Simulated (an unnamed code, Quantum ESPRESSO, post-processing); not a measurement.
# Zr(0001), 4 layers: capacitance across a vacuum gap, part 4 of 6

Aim: potential against charge for Zr(0001), 4 layers facing a metal electrode, and the capacitance that follows.

Quantum ESPRESSO 7.5; plane-wave DFT, PBE, GBRV ultrasoft pseudopotentials; geometry by the unnamed code with PAW datasets.

So far. Step 6 (Self-consistent run: charge 0.0136 e): The electrode's potential over the Fermi level goes from 4.162 to 5.434 eV, the far face's from 4.173 to 4.164 eV. Step 7 (SCF with pw.x: charge 0.0271 e): The electrode's potential over the Fermi level goes from 5.434 to 6.725 eV, the far face's from 4.164 to 4.168 eV.

### Step 8. Self-consistent run: charge 0.0542 e

File q5.in:

```
&control
  prefix = 'q5'
  outdir = './out'
  pseudo_dir = './pseudo'
  calculation = 'scf'
  tprnfor = .true.
/
&system
  ibrav = 0
  nat = 4
  ntyp = 1
  ecutwfc = 40
  ecutrho = 200
  occupations = 'smearing'
  smearing = 'mv'
  degauss = 0.02
  assume_isolated = 'esm'
  esm_bc = 'bc3'
  tot_charge = 0.0542
/
&electrons
  conv_thr = 1e-08
  mixing_beta = 0.4
  electron_maxstep = 120
  mixing_mode = 'local-TF'
  startingpot = 'file'
/
ATOMIC_SPECIES
  Zr  91.2240  zr_pbe_v1.uspp.F.UPF
CELL_PARAMETERS angstrom
  3.22999999998630 0.00000000000000 0.00000000000000
  1.61499999999315 2.79726205421187 0.00000000000000
  0.00000000000000 0.00000000000000 22.71808500000000
ATOMIC_POSITIONS crystal
  Zr  0.666666666667 0.666666666667 -0.147117798067
  Zr  0.000000000000 0.000000000000 -0.033873437967
  Zr  0.666666666667 0.666666666667 0.083686815655
  Zr  -0.000000000000 -0.000000000000 0.191135592701
K_POINTS automatic
  12 12 1 0 0 0
```

Run with:

```bash
$ cp -r out/q4.save out/q5.save
$ OMP_NUM_THREADS=1 mpirun -n 4 pw.x -nk 4 -in q5.in > q5.out
```

The program printed:

```text
[banner, memory and clock lines left out]
Program PWSCF v.7.5 starts
[...]
Message from routine setup:
[...]
number of electrons       =        47.95
     number of Kohn-Sham states=           29
     kinetic-energy cutoff     =      40.0000  Ry
     charge density cutoff     =     200.0000  Ry
[...]
number of k points=    19  Marzari-Vanderbilt smearing, width (Ry)=  0.0200
[...]
Dense  grid:    66235 G-vectors     FFT dimensions: (  27,  27, 200)
[...]
The initial density is read from file :
[...]
negative rho (up, down):  2.405E-01 0.000E+00
     Starting wfcs are   52 randomized atomic wfcs
[...]
negative rho (up, down):  2.422E-01 0.000E+00
[...]
estimated scf accuracy    <      12.36701894 Ry
[...]
negative rho (up, down):  2.421E-01 0.000E+00
[...]
estimated scf accuracy    <       0.89494374 Ry
[...]
negative rho (up, down):  2.415E-01 0.000E+00
[...]
estimated scf accuracy    <       0.17822013 Ry
[...]
negative rho (up, down):  2.407E-01 0.000E+00
[...]
estimated scf accuracy    <       0.07815856 Ry
[...]
negative rho (up, down):  2.417E-01 0.000E+00
[...]
estimated scf accuracy    <       2.05372696 Ry
[...]
negative rho (up, down):  2.417E-01 0.000E+00
[...]
estimated scf accuracy    <       0.03268902 Ry
[...]
negative rho (up, down):  2.415E-01 0.000E+00
[...]
estimated scf accuracy    <       0.03158026 Ry
[...]
negative rho (up, down):  2.407E-01 0.000E+00
[...]
estimated scf accuracy    <       1.24575986 Ry
[...]
negative rho (up, down):  2.406E-01 0.000E+00
[...]
estimated scf accuracy    <       2.03428724 Ry
[...]
negative rho (up, down):  2.406E-01 0.000E+00
[...]
estimated scf accuracy    <       1.75053190 Ry
[...]
negative rho (up, down):  2.405E-01 0.000E+00
[...]
estimated scf accuracy    <       1.50746606 Ry
[...]
negative rho (up, down):  2.402E-01 0.000E+00
[...]
estimated scf accuracy    <       1.37227942 Ry
[...]
negative rho (up, down):  2.405E-01 0.000E+00
[...]
estimated scf accuracy    <       0.00002142 Ry
[...]
negative rho (up, down):  2.405E-01 0.000E+00
[...]
estimated scf accuracy    <       0.00002552 Ry
[...]
negative rho (up, down):  2.406E-01 0.000E+00
[...]
estimated scf accuracy    <       0.00000617 Ry
[...]
negative rho (up, down):  2.406E-01 0.000E+00
[...]
estimated scf accuracy    <       0.00000035 Ry
[...]
negative rho (up, down):  2.406E-01 0.000E+00
[...]
estimated scf accuracy    <       0.00000015 Ry
[...]
negative rho (up, down):  2.406E-01 0.000E+00
[...]
estimated scf accuracy    <       0.00000019 Ry
[...]
negative rho (up, down):  2.406E-01 0.000E+00
[...]
estimated scf accuracy    <       0.00000035 Ry
[...]
negative rho (up, down):  2.406E-01 0.000E+00
[...]
estimated scf accuracy    <       0.00000022 Ry
[...]
negative rho (up, down):  2.406E-01 0.000E+00
[...]
estimated scf accuracy    <       0.00000006 Ry
[...]
negative rho (up, down):  2.406E-01 0.000E+00
[...]
the Fermi energy is    -9.3832 ev
!    total energy              =    -396.44839609 Ry
     estimated scf accuracy    <          4.7E-09 Ry
     smearing contrib. (-TS)   =      -0.00330147 Ry
     internal energy E=F+TS    =    -396.44509462 Ry
[...]
one-electron contribution =  -31070.89137316 Ry
     hartree contribution      =   15512.37721721 Ry
     xc contribution           =     -70.87254943 Ry
     ewald contribution        =   15232.94161076 Ry
     convergence has been achieved in  54 iterations
     negative rho (up, down):  2.406E-01 0.000E+00
[...]
Total force =     0.027725     Total SCF correction =     0.000220
[...]
```

This step gave:

```
Fermi energy                                                   : -9.383 eV
vacuum line at the lower end of the cell, over the Fermi level : 4.163 eV
slope of the potential above                                   : 1.083 eV/Å
vacuum line at the upper end of the cell, over the Fermi level : 9.382 eV
```

The electrode's potential over the Fermi level goes from 6.725 to 9.382 eV, the far face's from 4.168 to 4.163 eV.

Gauss's law asks for a slope of 180.95 q/A = 1.085 eV/Å in the gap; the run gives 1.083.

Each curve counts from the Fermi level of its own run.

The potential energy (potential at -0.0271 e) oscillates, so the rows of the table below give means over windows of 2.61 Å about each position, cut where the curve ends. Its maxima inside the range that stand out by 2 % of the span (Å: eV): -2.0: -0.141, 0.6: 0.200, 3.1: -0.986, 7.0: 3.78. Its minima: -3.3: -26.7, -0.8: -26.6, 1.9: -26.6, 4.3: -26.7.

The runs together. Potential energy against z; means over each step:

| z (Å) | potential at -0.0271 e (eV) | potential at -0.0136 e (eV) | potential at 0 e (eV) | potential at 0.0136 e (eV) | potential at 0.0271 e (eV) | potential at 0.0542 e (eV) |
| --- | --- | --- | --- | --- | --- | --- |
| -10.05 | 4.17 | 4.16 | 4.17 | 4.16 | 4.17 | 4.16 |
| -7.45 | 4.14 | 4.14 | 4.15 | 4.14 | 4.14 | 4.14 |
| -4.84 | -1.88 | -1.88 | -1.87 | -1.87 | -1.87 | -1.87 |
| -2.23 | -11.2 | -11.2 | -11.2 | -11.2 | -11.2 | -11.2 |
| 0.38 | -10.3 | -10.2 | -10.2 | -10.2 | -10.2 | -10.2 |
| 2.99 | -12.6 | -12.6 | -12.6 | -12.6 | -12.6 | -12.6 |
| 5.60 | -4.51 | -4.51 | -4.52 | -4.52 | -4.51 | -4.50 |
| 8.21 | 3.35 | 3.72 | 4.12 | 4.55 | 4.99 | 5.96 |
| 10.82 | 2.25 | 3.18 | 4.16 | 5.17 | 6.20 | 8.33 |

### Step 9. Potential against charge, and the capacitance

Read from the output:

```
mean capacitance (straight-line fit) : 1.880 μF/cm²
effective gap ε₀/C                   : 4.709 Å
```

Electrode's potential less the Fermi level against charge of the slab:

| charge of the slab (1e13 e/cm²) | electrode's potential less the Fermi level (eV) |
| --- | --- |
| -3.00 | 1.72 |
| -1.51 | 2.92 |
| 0.00 | 4.16 |
| 1.51 | 5.43 |
| 3.00 | 6.72 |
| 6.00 | 9.38 |

Table of differential capacitance by charge of the slab:

| charge of the slab (1e13 e/cm²) | differential capacitance (μF/cm²) |
| --- | --- |
| -2.25 | 2.00 |
| -0.75 | 1.94 |
| 0.75 | 1.90 |
| 2.25 | 1.86 |
| 4.50 | 1.81 |

### Step 10. SCF with pw.x: constant Fermi level -5.5 eV

GC-SCF turns the question round: the Fermi level is set (gcscf_mu, against the electrode) and the charge is found.

mu0.in, as its differences from the input of step 8:

```diff
@@ -1,3 +1,3 @@
 &control
-  prefix = 'q5'
+  prefix = 'mu0'
   outdir = './out'
@@ -18,10 +18,14 @@
   esm_bc = 'bc3'
-  tot_charge = 0.0542
+  lgcscf = .true.
+  gcscf_mu = -5.5
+  gcscf_conv_thr = 0.001
 /
 &electrons
-  conv_thr = 1e-08
-  mixing_beta = 0.4
-  electron_maxstep = 120
-  mixing_mode = 'local-TF'
-  startingpot = 'file'
+  conv_thr = 1e-09
+  mixing_beta = 0.2
+  electron_maxstep = 160
+  mixing_mode = 'TF'
+  diagonalization = 'rmm-davidson'
+  diago_rmm_conv = .false.
+  diago_full_acc = .true.
 /
```

Run with:

```bash
$ OMP_NUM_THREADS=1 mpirun -n 4 pw.x -nk 4 -in mu0.in > mu0.out
```

The program printed:

```text
[banner, memory and clock lines left out]
Program PWSCF v.7.5 starts
[citation notice left out]

[...]
Message from routine iosys:
[...]
Message from routine setup:
[...]
bravais-lattice index     =            0
     lattice parameter (alat)  =       6.1038  a.u.
     unit-cell volume          =    1385.1729 (a.u.)^3
     number of atoms/cell      =            4
     number of atomic types    =            1
     number of electrons       =        48.00
     number of Kohn-Sham states=           29
     kinetic-energy cutoff     =      40.0000  Ry
     charge density cutoff     =     200.0000  Ry
     scf convergence threshold =      1.0E-09
     mixing beta               =       0.2000
     number of iterations used =            8  TF        mixing
     Exchange-correlation= SLA  PW   PBE  PBE
                           (   1   4   3   4   0   0   0)

     Effective Screening Medium Method
     Boundary Conditions: Vacuum-Slab-Metal
     total charge in unit cell        =   0.0000
     grid points for fit at edges     =        4

     >>>>> Grand-Canonical SCF is activated <<<<<
     Initial Total Charge  =     0.000000 e
     Target Fermi Energy   =    -5.500000 eV
     Thr. of Fermi Energy  =     0.001000 eV
     Wave-shift of Kerker  =     0.400000 bohr^-1
     Wave-shift of Hartree =     1.500000 bohr^-1
     Mixing Rate of Fermi  =     0.050000

[...]
PseudoPot. # 1 for Zr read from file:
     ./pseudo/zr_pbe_v1.uspp.F.UPF
     Pseudo is Ultrasoft + core correction, Zval = 12.0
     Generated by new atomic code, or converted to UPF format
     Using radial grid of  887 points,  6 beta functions with:
                l(1) =   0
                l(2) =   0
                l(3) =   1
                l(4) =   1
                l(5) =   2
                l(6) =   2
     Q(r) pseudized with  6 coefficients,  rinner =    1.200   1.200   1.200
                                                       1.200   1.200

     atomic species   valence    mass     pseudopotential
     Zr               12.00    91.22400     Zr( 1.00)

      6 Sym. Ops. (no inversion) found

[...]
number of k points=    19  Marzari-Vanderbilt smearing, width (Ry)=  0.0200
[...]
Dense  grid:    66235 G-vectors     FFT dimensions: (  27,  27, 200)

     Smooth grid:    47453 G-vectors     FFT dimensions: (  25,  25, 180)

     Check: negative core charge=   -0.000001

     Initial potential from superposition of free atoms

     starting charge      47.9914, renormalised to      48.0000

     negative rho (up, down):  2.368E-01 0.000E+00
     Starting wfcs are   52 randomized atomic wfcs

     Self-consistent Calculation

     iteration #  1     ecut=    40.00 Ry     beta= 0.20
     Davidson diagonalization with overlap
     ethr =  1.00E-05,  avg # of iterations = 23.7

     negative rho (up, down):  2.369E-01 0.000E+00

     total energy              =    -396.39723619 Ry
     estimated scf accuracy    <       0.16132448 Ry

     total charge of GC-SCF    =      -0.01101260 e
     the Fermi energy          =      -7.20063661 eV
                        (error :       1.70063661 eV)

     iteration #  2     ecut=    40.00 Ry     beta= 0.20
[...]
negative rho (up, down):  2.368E-01 0.000E+00

[...]
total energy              =    -396.44082737 Ry
     estimated scf accuracy    <       0.09576846 Ry

     total charge of GC-SCF    =      -0.00725024 e
     the Fermi energy          =      -4.68713314 eV
                        (error :       0.81286686 eV)

     iteration #  3     ecut=    40.00 Ry     beta= 0.20
     RMM-DIIS diagonalization
     c_bands:  5 eigenvalues not converged
     c_bands:  3 eigenvalues not converged
     c_bands:  5 eigenvalues not converged
     c_bands:  1 eigenvalues not converged
     c_bands:  1 eigenvalues not converged
[...]
negative rho (up, down):  2.368E-01 0.000E+00

[...]
total energy              =    -396.44039903 Ry
     estimated scf accuracy    <       0.15084957 Ry

     total charge of GC-SCF    =      -0.00833217 e
     the Fermi energy          =      -6.08371386 eV
                        (error :       0.58371386 eV)

     iteration #  4     ecut=    40.00 Ry     beta= 0.20
     RMM-DIIS diagonalization
[...]
negative rho (up, down):  2.372E-01 0.000E+00

[...]
total energy              =    -396.43175316 Ry
     estimated scf accuracy    <       0.03716025 Ry

     total charge of GC-SCF    =       0.00084763 e
     the Fermi energy          =      -5.12168722 eV
                        (error :       0.37831278 eV)

     iteration #  5     ecut=    40.00 Ry     beta= 0.20
[...]
negative rho (up, down):  2.378E-01 0.000E+00

[...]
total energy              =    -396.43719547 Ry
     estimated scf accuracy    <       0.03881729 Ry

     total charge of GC-SCF    =       0.00011981 e
     the Fermi energy          =      -5.85167668 eV
                        (error :       0.35167668 eV)

     iteration #  6     ecut=    40.00 Ry     beta= 0.20
     RMM-DIIS diagonalization
     c_bands:  1 eigenvalues not converged
     c_bands:  3 eigenvalues not converged
     c_bands:  1 eigenvalues not converged
     c_bands:  1 eigenvalues not converged
[...]
negative rho (up, down):  2.384E-01 0.000E+00

[...]
total energy              =    -396.47689968 Ry
     estimated scf accuracy    <       0.00954521 Ry

     total charge of GC-SCF    =       0.00069111 e
     the Fermi energy          =      -5.23466820 eV
                        (error :       0.26533180 eV)

[...]
iteration # 33     ecut=    40.00 Ry     beta= 0.20
     RMM-DIIS diagonalization
[...]
negative rho (up, down):  2.406E-01 0.000E+00

[...]
total energy              =    -396.47590115 Ry
     estimated scf accuracy    <          2.2E-09 Ry

     total charge of GC-SCF    =       0.01422674 e
     the Fermi energy          =      -5.49981362 eV
                        (error :       0.00018638 eV)

     iteration # 34     ecut=    40.00 Ry     beta= 0.20
     RMM-DIIS diagonalization
[...]
negative rho (up, down):  2.406E-01 0.000E+00

[...]
total energy              =    -396.47592901 Ry
     estimated scf accuracy    <          2.1E-09 Ry

     total charge of GC-SCF    =       0.01421328 e
     the Fermi energy          =      -5.49975513 eV
                        (error :       0.00024487 eV)

     iteration # 35     ecut=    40.00 Ry     beta= 0.20
[...]
negative rho (up, down):  2.406E-01 0.000E+00

[...]
total energy              =    -396.47596069 Ry
     estimated scf accuracy    <          1.5E-09 Ry

     total charge of GC-SCF    =       0.01423864 e
     the Fermi energy          =      -5.49978254 eV
                        (error :       0.00021746 eV)

     iteration # 36     ecut=    40.00 Ry     beta= 0.20
     RMM-DIIS diagonalization
[...]
negative rho (up, down):  2.406E-01 0.000E+00

[...]
End of self-consistent calculation

          k = 0.0000 0.0000 0.0000 (  5883 PWs)   bands (ev):

   -54.5562 -54.4978 -54.2246 -54.1319 -32.8556 -32.7625 -32.2805 -32.1824
   -32.1824 -32.1355 -32.1355 -31.9390 -31.8913 -31.8913 -31.8091 -31.8091
   -10.7358  -9.9038  -8.9820  -8.5303  -5.7420  -5.4345  -4.9432  -4.8665
    -4.7408  -4.7408  -4.6471  -4.6471  -4.5209

          k = 0.0000 0.0962 0.0000 (  5899 PWs)   bands (ev):

   -54.5505 -54.4917 -54.2188 -54.1273 -32.8403 -32.7546 -32.3009 -32.2225
   -32.1936 -32.1771 -32.1474 -31.9556 -31.9163 -31.9026 -31.8508 -31.8178
   -10.5458  -9.7183  -8.7940  -8.3434  -5.8424  -5.4574  -5.1693  -5.1109
    -4.8826  -4.7426  -4.5938  -4.5280  -4.4908

[...]
the Fermi energy is    -5.4998 ev

!    total energy              =    -396.47597441 Ry
     estimated scf accuracy    <          6.2E-10 Ry

!    total charge of GC-SCF    =       0.01430419 e
     smearing contrib. (-TS)   =      -0.00327467 Ry
     internal energy E=F+TS    =    -396.47269974 Ry

     The total energy is F=E-TS. E is the sum of the following terms:
     one-electron contribution =  -31084.59379265 Ry
     hartree contribution      =   15526.06956612 Ry
     xc contribution           =     -70.88430160 Ry
     ewald contribution        =   15232.94161076 Ry
     pot.stat. contrib. (-muN) =      -0.00578236 Ry

     convergence has been achieved in  36 iterations

     negative rho (up, down):  2.406E-01 0.000E+00

     Forces acting on atoms (cartesian axes, Ry/au):

     atom    1 type  1   force =     0.00000000    0.00000000    0.01920422
     atom    2 type  1   force =     0.00000000    0.00000000   -0.01957766
     atom    3 type  1   force =     0.00000000    0.00000000    0.00219019
     atom    4 type  1   force =     0.00000000    0.00000000   -0.00166245

     Total force =     0.027562     Total SCF correction =     0.000332

[...]
```

This step gave:

| Property | Result |
| --- | --- |
| Fermi energy | -5.500 eV |
| charge found by GC-SCF | 0.01430 e |
| vacuum line at the lower end of the cell, over the Fermi level | 4.161 eV |
| slope of the potential above | 0.2859 eV/Å |
| vacuum line at the upper end of the cell, over the Fermi level | 5.500 eV |

The potential energy, planar mean oscillates, so the rows of the table below give means over windows of 1 Å about each position, cut where the curve ends. Its maxima inside the range that stand out by 2 % of the span (Å: eV): -2.0: -0.137, 0.6: 0.205, 3.1: -0.987. Its minima: -3.3: -26.7, -0.8: -26.6, 1.9: -26.5, 4.3: -26.7.

Electrostatic potential energy of an electron; zero at the Fermi level. Potential energy, planar mean against z; means over each step:

z (Å), potential energy, planar mean (eV) and a bar from the least value:
```
      -11        4.2 #############################
      -10        4.2 #############################
       -9        4.2 #############################
       -8        4.2 #############################
       -7        4.1 #############################
       -6        3.9 ############################
       -5        2.3 ###########################
       -4      -10.4 ############
       -3      -17.7 ####
       -2       -1.7 ######################
       -1      -19.6 ##
        0       -7.5 ################
        1       -4.8 ###################
        2      -21.2 
        3       -3.0 #####################
        4      -17.7 ####
        5      -10.4 ############
        6        2.2 ##########################
        7        4.1 #############################
        8        4.5 #############################
        9        4.8 #############################
       10        5.1 ##############################
       11        5.4 ##############################
```

Gauss's law asks for a slope of 180.95 q/A = 0.286 eV/Å in the gap; the run gives 0.286.

(Continued in part 5 of 6.)

[Logs are printed without paths, hosts, clocks, repeated set-up lines and the standing remarks that a program may print on its own settings, such as how far it seeks lower states.]

[Hosts, paths, dates, database ids (printed as entryN), source tags and the programs' standing remarks are cut or masked in the printed files.]

[Maps of the electrostatic potential energy from the unnamed code leave out the sawtooth potential of an applied field or a dipole correction, so their vacuum need not be flat; planar profiles and work functions include it.]
